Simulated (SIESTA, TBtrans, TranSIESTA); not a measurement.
# Rh(111) with the stacking steps - + - + -: electron transport, part 2 of 3

A study of how the conductance of Rh(111) with the stacking steps - + - + - changes with the level of theory. The current runs along the third cell vector; the first and last atoms are layers of the leads.

SIESTA 5.4.2, TranSIESTA 5.4.2 and TBtrans 5.4.2; PBE, numerical atomic orbitals (DZP), PseudoDojo norm-conserving files converted to PSML; other levels are named step by step (the session's first sound run).

So far. Step 2 (Bulk run of the lead): SIESTA lists orbital radii in bohr. The longest on the lead's atoms, 7.30 bohr, is 3.86 Å, so two such orbitals overlap up to 7.72 Å; the nearest atoms of layers two apart are 8.98 Å apart. The projectors of the pseudopotentials let the Hamiltonian reach a little farther than the overlap. Step 3 (The junction at zero bias, case PBE, DZP): The open region is not held to a fixed charge; it ends 1.8e-4 electron under neutrality, which is small.

**4. Transmission at zero bias, case PBE, DZP**

This step: PBE, numerical atomic orbitals (DZP), PseudoDojo norm-conserving files converted to PSML; open system by non-equilibrium Green functions (TBtrans 5.4.2).

T(E) comes from the Green function of the saved Hamiltonian with both leads attached, energy by energy.

Input file TBT.fdf:

```
TS.Voltage 0 eV
%block TBT.k
  18 0 0 0.0
  0 18 0 0.0
  0 0 1 0.0
%endblock TBT.k
%block TBT.Contour.line
  from -1.02 eV to 1.02 eV
  delta 0.04 eV
  method mid-rule
%endblock TBT.Contour.line
TBT.T.Bulk true
TBT.DOS.Gf true
TBT.T.Eig 0
TBT.Elecs.Eta 0.0001 eV
%include DEV.fdf
```

Launch:

```console
> OMP_NUM_THREADS=1 mpirun -n 4 tbtrans TBT.fdf > dzp.tbt0.out
```

The log of the run:

```text
[set-up: chosen lines alone; mixer, timer, moment and ruler lines and repeats of a warning are left out throughout]
                           *  WELCOME TO TBtrans  *
reinit: Reading from file TBT.fdf
reinit: System Label: DEV
tbt: Number of transport k-points = 164
tbt: Electronic temperature (reference)             =  300.0000 K
tbt: No applied bias
tbt:           >> Electrodes <<
tbt: >> Left
tbt:   Chemical shift                               =    0.000000 eV
tbt:   Electronic temperature                       =  300.000000 K
tbt:   Electrode self-energy imaginary Eta          =  0.1000E-03 eV
tbt: >> Right
tbt:   Chemical shift                               =    0.000000 eV
tbt:   Electronic temperature                       =  300.000000 K
tbt:   Electrode self-energy imaginary Eta          =  0.1000E-03 eV
ts:              >> TBtrans contour <<
 Left principal cell is perfect!
 Right principal cell is perfect!
Region (12): [A]-device
  [ 4 -- 15 ]
  [ 1 -- 3 ]
  [ 4 -- 6 ]
  [ 16 -- 18 ]
  [ 13 -- 15 ]
Region (5): [TRI] device region
tbt: [memory] sum of electrode and sparse: 6.885 MB
tbt: Estimated file size of DEV.TBT.nc: 11.018 MB
[...]
Currents (ensure entire Fermi function window):
Left -> Right, V [V] / I [A]:  0.00000     V /  0.00000     A
Left -> Right, V [V] / P [W]:  0.00000     V /  0.00000     W
```

It took 65 s on 4 MPI ranks of Arm Neoverse V1, shared host; peak memory 0.19 GiB.

This step gave:

```yaml
transmission_at_the_fermi_level: 1.388
open_channels_of_the_lead: 1.777
conductance: 1.373 G₀
conductance_per_area: 1.67e15 S/m²
```

One spin. The transmission by energy, zero at the Fermi level:

energy (eV), transmission and a bar from the least value:
```
   -1.000       1.20 #######################
   -0.920       1.19 #######################
   -0.880       1.17 ######################
   -0.800       1.17 ######################
   -0.720       1.14 #####################
   -0.640       1.15 ######################
   -0.600       1.18 #######################
   -0.520       1.24 #########################
   -0.480       1.32 ###########################
   -0.440       1.28 ##########################
   -0.360       1.26 #########################
   -0.320       1.26 #########################
   -0.240       1.25 #########################
   -0.160       1.24 #########################
   -0.120       1.30 ##########################
   -0.040       1.33 ###########################
    0.000       1.39 #############################
    0.040       1.41 ##############################
    0.120       1.37 #############################
    0.160       1.39 #############################
    0.240       1.28 ##########################
    0.320       1.25 #########################
    0.360       1.09 ####################
    0.440       1.04 ##################
    0.520       0.94 ###############
    0.600       0.70 #######
    0.640       0.59 ####
    0.720       0.52 ##
    0.800       0.50 #
    0.880       0.46 
    0.920       0.48 #
    1.000       0.51 #
```

At the mean Fermi level; k in fractions of b1, b2. Transmission by k, the first 40 of 164 rows:

| k1 | k2 | weight | t |
| --- | --- | --- | --- |
| -0.4444 | 3.46e-17 | 0.006173 | 2.816 |
| -0.3889 | -1.04e-17 | 0.006173 | 1.643 |
| -0.3333 | -5.46e-19 | 0.006173 | 1.944 |
| -0.2778 | 7.43e-18 | 0.006173 | 1.995 |
| -0.2222 | 1.73e-17 | 0.006173 | 1.996 |
| -0.1667 | -2.73e-19 | 0.006173 | 1.973 |
| -0.1111 | 8.65e-18 | 0.006173 | 1.877 |
| -0.05556 | 4.33e-18 | 0.006173 | 1.694 |
| 0 | 0 | 0.003086 | 2.295 |
| 0.5 | -5.15e-18 | 0.003086 | 2.961 |
| -0.4444 | 0.05556 | 0.006173 | 1.503 |
| -0.3889 | 0.05556 | 0.006173 | 1.214 |
| -0.3333 | 0.05556 | 0.006173 | 2.9 |
| -0.2778 | 0.05556 | 0.006173 | 1.703 |
| -0.2222 | 0.05556 | 0.006173 | 1.484 |
| -0.1667 | 0.05556 | 0.006173 | 1.566 |
| -0.1111 | 0.05556 | 0.006173 | 1.696 |
| -0.05556 | 0.05556 | 0.006173 | 1.78 |
| 0 | 0.05556 | 0.006173 | 1.694 |
| 0.05556 | 0.05556 | 0.006173 | 1.694 |
| 0.1111 | 0.05556 | 0.006173 | 1.78 |
| 0.1667 | 0.05556 | 0.006173 | 1.696 |
| 0.2222 | 0.05556 | 0.006173 | 1.566 |
| 0.2778 | 0.05556 | 0.006173 | 1.484 |
| 0.3333 | 0.05556 | 0.006173 | 1.702 |
| 0.3889 | 0.05556 | 0.006173 | 2.9 |
| 0.4444 | 0.05556 | 0.006173 | 1.214 |
| 0.5 | 0.05556 | 0.006173 | 1.503 |
| -0.4444 | 0.1111 | 0.006173 | 0.9671 |
| -0.3889 | 0.1111 | 0.006173 | 0.7668 |
| -0.3333 | 0.1111 | 0.006173 | 1.288 |
| -0.2778 | 0.1111 | 0.006173 | 1.957 |
| -0.2222 | 0.1111 | 0.006173 | 1.419 |
| -0.1667 | 0.1111 | 0.006173 | 0.8156 |
| -0.1111 | 0.1111 | 0.006173 | 1.187 |
| -0.05556 | 0.1111 | 0.006173 | 1.696 |
| 0 | 0.1111 | 0.006173 | 1.877 |
| 0.05556 | 0.1111 | 0.006173 | 1.78 |
| 0.1111 | 0.1111 | 0.006173 | 1.877 |
| 0.1667 | 0.1111 | 0.006173 | 1.696 |

Mulliken DOS an atom, one spin over height of the atomic layer and energy from the Fermi level.

Ten even steps from '0' (0.12 states/eV) to '9' (1.40 states/eV), each cell a mean:
```
100000000110
100000000111
321000012233
434433443433
658966985545
866777766777
888888888778
878788787778
666777766556
556677665555
556666665455
445555554444
334444443333
333433433333
434444444344
444433444444
444433444444
333222233333
322222222333
332222223333
433333333444
543233234555
```
Columns: height of the atomic layer (Å) from 7.74 to 32.1; rows upwards: energy from the Fermi level (eV) from -1 to 1.

One spin. The open channels of the lead by energy, zero at the Fermi level:

| energy (eV) | open channels of the lead |
| --- | --- |
| -1.000 | 1.88 |
| -0.960 | 1.85 |
| -0.880 | 1.83 |
| -0.840 | 1.76 |
| -0.800 | 1.72 |
| -0.720 | 1.68 |
| -0.680 | 1.68 |
| -0.640 | 1.67 |
| -0.560 | 1.73 |
| -0.520 | 1.78 |
| -0.440 | 1.85 |
| -0.400 | 1.85 |
| -0.360 | 1.81 |
| -0.280 | 1.70 |
| -0.240 | 1.68 |
| -0.200 | 1.68 |
| -0.120 | 1.74 |
| -0.080 | 1.76 |
| -0.040 | 1.78 |
| 0.000 | 1.78 |
| 0.040 | 1.91 |
| 0.080 | 1.98 |
| 0.120 | 1.96 |
| 0.200 | 2.02 |
| 0.240 | 1.91 |
| 0.280 | 2.07 |
| 0.360 | 2.02 |
| 0.400 | 1.85 |
| 0.440 | 1.96 |
| 0.520 | 1.54 |
| 0.560 | 1.43 |
| 0.640 | 1.08 |
| 0.680 | 1.09 |
| 0.720 | 0.965 |
| 0.800 | 0.946 |
| 0.840 | 0.725 |
| 0.880 | 0.712 |
| 0.960 | 0.620 |
| 1.000 | 0.620 |

One spin; device region. Density of states, device against energy, zero at the Fermi level; read off at these points:

energy (eV), density of states, device (states/eV) and a bar from the least value:
```
   -1.000        7.7 ###########
   -0.960        7.4 ##########
   -0.920        8.4 ############
   -0.880        6.4 ########
   -0.840        7.1 ##########
   -0.800        6.3 ########
   -0.720        6.3 ########
   -0.680        6.0 #######
   -0.640        5.9 #######
   -0.560        6.7 #########
   -0.520        7.9 ###########
   -0.480        8.4 ############
   -0.440        8.2 ############
   -0.400        8.0 ###########
   -0.360        8.0 ############
   -0.280        6.8 #########
   -0.240        6.7 #########
   -0.200        7.2 ##########
   -0.120        8.6 #############
   -0.080        8.6 #############
   -0.040        9.5 ###############
    0.000       10.1 ################
    0.040       10.2 ################
    0.080       11.1 ##################
    0.120       11.6 ###################
    0.200       11.4 ##################
    0.240       11.4 ##################
    0.280       12.9 #####################
    0.360       14.0 #######################
    0.400       15.2 ##########################
    0.440       13.2 ######################
    0.520       11.9 ###################
    0.560       11.9 ###################
    0.640       17.3 ##############################
    0.680        6.0 ########
    0.720        6.7 #########
    0.800        4.1 ####
    0.840        3.0 ##
    0.880        2.4 #
    0.960        2.3 
    1.000        2.2
```

The conductance is 1.37 G0. By hand: With G0 = 2e²/h = 77.48 µS, G = 1.37 × 77.48 µS = 106 µS, a resistance of 9.40 kΩ a cell. Per area that is a resistance of 6.0e-4 Ω µm², or 0.147 fΩ m² once the contact resistance of the lead's 1.822 channels (thermal mean) is taken off.

**5. The junction at zero bias, case periodic cell**

This step: PBE, numerical atomic orbitals (DZP), PseudoDojo norm-conserving files converted to PSML; periodic run of the junction (SIESTA 5.4.2).

Changed here: periodic cell. A periodic run needs no contour and no self-energies in its cycle; at zero bias it agrees with the open one where the leads screen well.

Input file DEV.fdf:

```
SystemLabel DEV
NumberOfAtoms 18
NumberOfSpecies 1
%block ChemicalSpeciesLabel
  1 45 Rh
%endblock ChemicalSpeciesLabel
LatticeConstant 1.0 Ang
%block LatticeVectors
  2.708219 0.000000 0.000000
  1.354109 2.345386 0.000000
  0.000000 0.000000 39.802528
%endblock LatticeVectors
AtomicCoordinatesFormat Ang
%block AtomicCoordinatesAndAtomicSpecies
  0.000000 0.000000 1.105626 1
  1.354109 0.781795 3.316877 1
  2.708219 1.563591 5.528129 1
  0.000000 0.000000 7.739380 1
  1.354109 0.781795 9.950632 1
  2.708219 1.563591 12.161883 1
  1.354109 0.781795 14.373135 1
  2.708219 1.563591 16.584386 1
  1.354109 0.781795 18.795638 1
  2.708219 1.563591 21.006890 1
  1.354109 0.781795 23.218141 1
  2.708219 1.563591 25.429393 1
  0.000000 0.000000 27.640644 1
  1.354109 0.781795 29.851896 1
  2.708219 1.563591 32.063147 1
  0.000000 0.000000 34.274399 1
  1.354109 0.781795 36.485650 1
  2.708219 1.563591 38.696902 1
%endblock AtomicCoordinatesAndAtomicSpecies
XC.Functional GGA
XC.Authors PBE
PAO.BasisSize DZP
PAO.EnergyShift 0.01 Ry
PAO.SplitNorm 0.15
Mesh.Cutoff 300 Ry
ElectronicTemperature 300 K
Spin non-polarized
MaxSCFIterations 200
SCF.MustConverge true
SCF.DM.Tolerance 0.0001
SCF.H.Tolerance 0.001 eV
SCF.Mixer.Method Pulay
SCF.Mixer.Weight 0.05
SCF.Mixer.History 10
WriteMullikenPop 1
%block kgrid.MonkhorstPack
  10 0 0 0.0
  0 10 0 0.0
  0 0 2 0.0
%endblock kgrid.MonkhorstPack
%block TS.Elecs
  Left
  Right
%endblock TS.Elecs
%block TS.Elec.Left
  HS ELEC.TSHS
  DM-init bulk
  chemical-potential Left
  semi-inf-direction -A3
  electrode-position 1
  bulk true
  Eta 0.0001 eV
  Out-of-core true
  tbt.Out-of-core false
%endblock TS.Elec.Left
%block TS.Elec.Right
  HS ELEC.TSHS
  DM-init bulk
  chemical-potential Right
  semi-inf-direction +A3
  electrode-position end -1
  bulk true
  Eta 0.0001 eV
  Out-of-core true
  tbt.Out-of-core false
%endblock TS.Elec.Right
%block TS.ChemPots
  Left
  Right
%endblock TS.ChemPots
%block TS.ChemPot.Left
  mu V/2
  contour.eq
    begin
      C-Left
      T-Left
    end
%endblock TS.ChemPot.Left
%block TS.Contour.C-Left
  part circle
  from -100.0 eV + V/2 to -10 kT + V/2
  points 40
  method g-legendre
%endblock TS.Contour.C-Left
%block TS.Contour.T-Left
  part tail
  from prev to inf
  points 10
  method g-fermi
%endblock TS.Contour.T-Left
%block TS.ChemPot.Right
  mu -V/2
  contour.eq
    begin
      C-Right
      T-Right
    end
%endblock TS.ChemPot.Right
%block TS.Contour.C-Right
  part circle
  from -100.0 eV - V/2 to -10 kT - V/2
  points 40
  method g-legendre
%endblock TS.Contour.C-Right
%block TS.Contour.T-Right
  part tail
  from prev to inf
  points 10
  method g-fermi
%endblock TS.Contour.T-Right
TS.Elecs.Neglect.Principal true
TS.Contours.Eq.Pole 2.5 eV
%block TS.Contours.nEq
  neq
%endblock TS.Contours.nEq
%block TS.Contour.nEq.neq
  part line
  from -|V|/2 - 5 kT to |V|/2 + 5 kT
  delta 0.02 eV
  method mid-rule
%endblock TS.Contour.nEq.neq
Diag.ParallelOverK true
SaveElectrostaticPotential true
DM.UseSaveDM true
SolutionMethod diagon
TS.HS.Save true
```

Launch:

```console
> OMP_NUM_THREADS=1 mpirun -n 4 siesta DEV.fdf > periodic.scf0.out
```

The log of the run:

```text
[...]
initatomlists: Number of atoms, orbitals, and projectors:     18   342   324
siesta: k-grid: Number of k-points = 116
Attempting to read DM from file... Failed...
InitMesh: MESH = 30 x 30 x 432 = 388800
[...]
iscf     Eharris(eV)        E_KS(eV)     FreeEng(eV)     dDmax    Ef(eV) dHmax(eV)
[...]
scf:   31   -57431.682110   -57431.682109   -57431.746290  0.000025 -3.201275  0.001575
   scf:   32   -57431.682109   -57431.682109   -57431.746290  0.000011 -3.201297  0.002077
   scf:   33   -57431.682109   -57431.682109   -57431.746290  0.000006 -3.201301  0.001763
   scf:   34   -57431.682110   -57431.682109   -57431.746291  0.000013 -3.201290  0.000749
[...]
SCF Convergence by DM+H criterion
max |DM_out - DM_in|         :     0.0000127127
max |H_out - H_in|      (eV) :     0.0007488356
SCF cycle converged after 34 iterations
siesta:         Total =  -57431.682109
siesta:         Fermi =      -3.201290
Job completed
```

It took 3.8 min on 4 MPI ranks; peak memory 1.1 GiB.

Counted from each run's Fermi level, the end layer's on-site energies lie 1.5e-4 eV from those of the bulk electrode, a small step on average.

**6. T(E) at 0 V, case periodic cell**

This step: PBE, numerical atomic orbitals (DZP), PseudoDojo norm-conserving files converted to PSML; Hamiltonian of the periodic cell between leads' self-energies (TBtrans 5.4.2).

Edit TBT.fdf of step 4 so:

```diff
@@ -1,2 +1,3 @@
 TS.Voltage 0 eV
+TBT.HS DEV.TSHS
 %block TBT.k
```

Launch:

```console
> OMP_NUM_THREADS=1 mpirun -n 4 tbtrans TBT.fdf > periodic.tbt0.out
```

The log of the run:

```text
[set-up: chosen lines alone; mixer, timer, moment and ruler lines and repeats of a warning are left out throughout]
                           *  WELCOME TO TBtrans  *
reinit: Reading from file TBT.fdf
reinit: System Label: DEV
tbt: Number of transport k-points = 164
tbt: Electronic temperature (reference)             =  300.0000 K
tbt: No applied bias
tbt:           >> Electrodes <<
tbt: >> Left
tbt:   Chemical shift                               =    0.000000 eV
tbt:   Electronic temperature                       =  300.000000 K
[...]
tbt:   Electronic temperature                       =  300.000000 K
tbt:   Electrode self-energy imaginary Eta          =  0.1000E-03 eV
ts:              >> TBtrans contour <<
 Left principal cell is perfect!
 Right principal cell is perfect!
Region (12): [A]-device
  [ 4 -- 15 ]
  [ 1 -- 3 ]
  [ 4 -- 6 ]
  [ 16 -- 18 ]
  [ 13 -- 15 ]
Region (5): [TRI] device region
tbt: [memory] sum of electrode and sparse: 6.885 MB
tbt: Estimated file size of DEV.TBT.nc: 11.018 MB
[...]
Currents (ensure entire Fermi function window):
Left -> Right, V [V] / I [A]:  0.00000     V /  0.00000     A
Left -> Right, V [V] / P [W]:  0.00000     V /  0.00000     W
```

Elapsed: 65 s, on 4 MPI ranks; peak memory 0.21 GiB.

One spin. The transmission by energy, zero at the Fermi level:

| energy (eV) | transmission |
| --- | --- |
| -1.000 | 1.20 |
| -0.920 | 1.19 |
| -0.880 | 1.17 |
| -0.800 | 1.17 |
| -0.720 | 1.14 |
| -0.640 | 1.15 |
| -0.600 | 1.18 |
| -0.520 | 1.25 |
| -0.480 | 1.32 |
| -0.440 | 1.28 |
| -0.360 | 1.25 |
| -0.320 | 1.26 |
| -0.240 | 1.25 |
| -0.160 | 1.24 |
| -0.120 | 1.29 |
| -0.040 | 1.33 |
| 0.000 | 1.38 |
| 0.040 | 1.41 |
| 0.120 | 1.37 |
| 0.160 | 1.39 |
| 0.240 | 1.28 |
| 0.320 | 1.25 |
| 0.360 | 1.09 |
| 0.440 | 1.04 |
| 0.520 | 0.948 |
| 0.600 | 0.699 |
| 0.640 | 0.592 |
| 0.720 | 0.517 |
| 0.800 | 0.496 |
| 0.880 | 0.462 |
| 0.920 | 0.479 |
| 1.000 | 0.506 |

The conductance is 1.37 G0, within 0.5 % of that of the case PBE, DZP. Per area that is a resistance of 6.0e-4 Ω µm², or 0.148 fΩ m² once the contact resistance of the lead's 1.822 channels (thermal mean) is taken off.

**7. The junction at zero bias, case two zetas on s and p semicore shells**

This step: PBE, numerical atomic orbitals (DZP), PseudoDojo norm-conserving files converted to PSML; open system by non-equilibrium Green functions (TranSIESTA 5.4.2).

Changed here: two zetas on s and p semicore shells. A second zeta on the semicore shells lowers the energy and can shift d bands. The electrode was run again at this level first.

Edit DEV.fdf of step 5 so:

```diff
@@ -43,4 +43,6 @@
 SCF.MustConverge true
-SCF.DM.Tolerance 0.0001
-SCF.H.Tolerance 0.001 eV
+SCF.DM.Tolerance 0.002
+SCF.H.Tolerance 0.03 eV
+TS.SCF.DM.Tolerance 0.0001
+TS.SCF.H.Tolerance 2.205e-04 Ry
 SCF.Mixer.Method Pulay
@@ -49,2 +51,13 @@
 WriteMullikenPop 1
+%block PAO.Basis
+Rh 4
+  n=4 0 2
+    0.0 0.0
+  n=5 0 2 P 1
+    0.0 0.0
+  n=4 1 2
+    0.0 0.0
+  n=4 2 2
+    0.0 0.0
+%endblock PAO.Basis
 %block kgrid.MonkhorstPack
@@ -138,3 +151,5 @@
 DM.UseSaveDM true
-SolutionMethod diagon
-TS.HS.Save true
+SolutionMethod transiesta
+TS.Voltage 0 eV
+TS.SCF.dQ.Converge false
+TS.Contours.nEq.Eta 0.005 eV
```

Launch:

```console
> OMP_NUM_THREADS=1 mpirun -n 4 siesta DEV.fdf > semicore.scf0.out
```

The log of the run:

```text
[...]
initatomlists: Number of atoms, orbitals, and projectors:     18   414   324
siesta: k-grid: Number of k-points = 116
ts: Voltage                                         =    0.0000 Volts
Attempting to read DM, EDM from TSDE file... Failed...
Attempting to read DM from file... Failed...
InitMesh: MESH = 30 x 30 x 432 = 388800
[...]
iscf     Eharris(eV)        E_KS(eV)     FreeEng(eV)     dDmax    Ef(eV) dHmax(eV)
[...]
ts-scf:   37   -64927.509013   -64927.508832   -64927.508832  0.000051 -4.358544  0.003385
[...]
ts-scf:   39   -64927.508220   -64927.508405   -64927.508405  0.000005 -4.358544  0.003211
ts-q:   203.551    50.550     0.449    50.550     0.450  0.476E-03
ts-scf:   40   -64927.506796   -64927.507619   -64927.507619  0.000050 -4.358544  0.001901
[...]
SCF Convergence by DM+H criterion
max |DM_out - DM_in|         :     0.0000496749
max |H_out - H_in|      (eV) :     0.0019010994
     Q(TS) - Q(dev)          :     0.0004757662
SCF cycle converged after 40 iterations
Total charge                  [Q]  :    306.00048
Excess charge                [dQ]  :  4.75766E-04
siesta:         Total =  -57435.487675
siesta:         Fermi =      -4.358544
Job completed
```

Wall time 12 min (4 MPI ranks); peak memory 1.1 GiB.

The open region is not held to a fixed charge; it ends 4.8e-4 electron over neutrality, which is small.

**8. Transmission at zero bias, case two zetas on s and p semicore shells**

This step: PBE, numerical atomic orbitals (DZP), PseudoDojo norm-conserving files converted to PSML; open system by non-equilibrium Green functions (TBtrans 5.4.2).

Edit TBT.fdf of step 6 so:

```diff
@@ -1,3 +1,2 @@
 TS.Voltage 0 eV
-TBT.HS DEV.TSHS
 %block TBT.k
```

Launch:

```console
> OMP_NUM_THREADS=1 mpirun -n 4 tbtrans TBT.fdf > semicore.tbt0.out
```

The log of the run:

```text
[set-up: chosen lines alone; mixer, timer, moment and ruler lines and repeats of a warning are left out throughout]
                           *  WELCOME TO TBtrans  *
reinit: Reading from file TBT.fdf
reinit: System Label: DEV
tbt: Number of transport k-points = 164
tbt: Electronic temperature (reference)             =  300.0000 K
tbt: No applied bias
tbt:           >> Electrodes <<
tbt: >> Left
tbt:   Chemical shift                               =    0.000000 eV
tbt:   Electronic temperature                       =  300.000000 K
[...]
tbt:   Electronic temperature                       =  300.000000 K
tbt:   Electrode self-energy imaginary Eta          =  0.1000E-03 eV
ts:              >> TBtrans contour <<
 Left principal cell is perfect!
 Right principal cell is perfect!
Region (12): [A]-device
  [ 4 -- 15 ]
  [ 1 -- 3 ]
  [ 4 -- 6 ]
  [ 16 -- 18 ]
  [ 13 -- 15 ]
Region (5): [TRI] device region
tbt: [memory] sum of electrode and sparse: 8.101 MB
tbt: Estimated file size of DEV.TBT.nc: 13.315 MB
[...]
Currents (ensure entire Fermi function window):
Left -> Right, V [V] / I [A]:  0.00000     V /  0.00000     A
Left -> Right, V [V] / P [W]:  0.00000     V /  0.00000     W
```

Elapsed: 1.9 min, on 4 MPI ranks; peak memory 0.2 GiB.

One spin. Transmission against energy, zero at the Fermi level:

| energy (eV) | transmission |
| --- | --- |
| -1.000 | 1.19 |
| -0.960 | 1.18 |
| -0.880 | 1.14 |
| -0.840 | 1.13 |
| -0.800 | 1.13 |
| -0.720 | 1.12 |
| -0.680 | 1.15 |
| -0.640 | 1.14 |
| -0.560 | 1.19 |
| -0.520 | 1.23 |
| -0.480 | 1.31 |
| -0.440 | 1.26 |
| -0.400 | 1.24 |
| -0.360 | 1.26 |
| -0.280 | 1.22 |
| -0.240 | 1.25 |
| -0.200 | 1.21 |
| -0.120 | 1.28 |
| -0.080 | 1.34 |
| -0.040 | 1.33 |
| 0.000 | 1.40 |
| 0.040 | 1.42 |
| 0.080 | 1.35 |
| 0.120 | 1.37 |
| 0.200 | 1.38 |
| 0.240 | 1.34 |
| 0.280 | 1.29 |
| 0.360 | 1.11 |
| 0.400 | 1.05 |
| 0.440 | 1.05 |
| 0.520 | 0.970 |
| 0.560 | 0.867 |
| 0.640 | 0.610 |
| 0.680 | 0.574 |
| 0.720 | 0.514 |
| 0.800 | 0.518 |
| 0.840 | 0.462 |
| 0.880 | 0.470 |
| 0.960 | 0.506 |
| 1.000 | 0.510 |

The conductance is 1.38 G0, within 0.5 % of that of the case PBE, DZP. Per area that is a resistance of 6.0e-4 Ω µm², or 0.140 fΩ m² once the contact resistance of the lead's 1.799 channels (thermal mean) is taken off.

(Continued in part 3 of 3.)

[Logs are printed without paths, hosts, clocks, repeated set-up lines and the standing remarks that a program may print on its own settings, such as how far it seeks lower states.]

[Hosts, paths, dates, database ids (printed as entryN), source tags and the programs' standing remarks are cut or masked in the printed files.]

[The hand estimate by Mott's formula is printed only where it lies within 25 % of the full integral.]
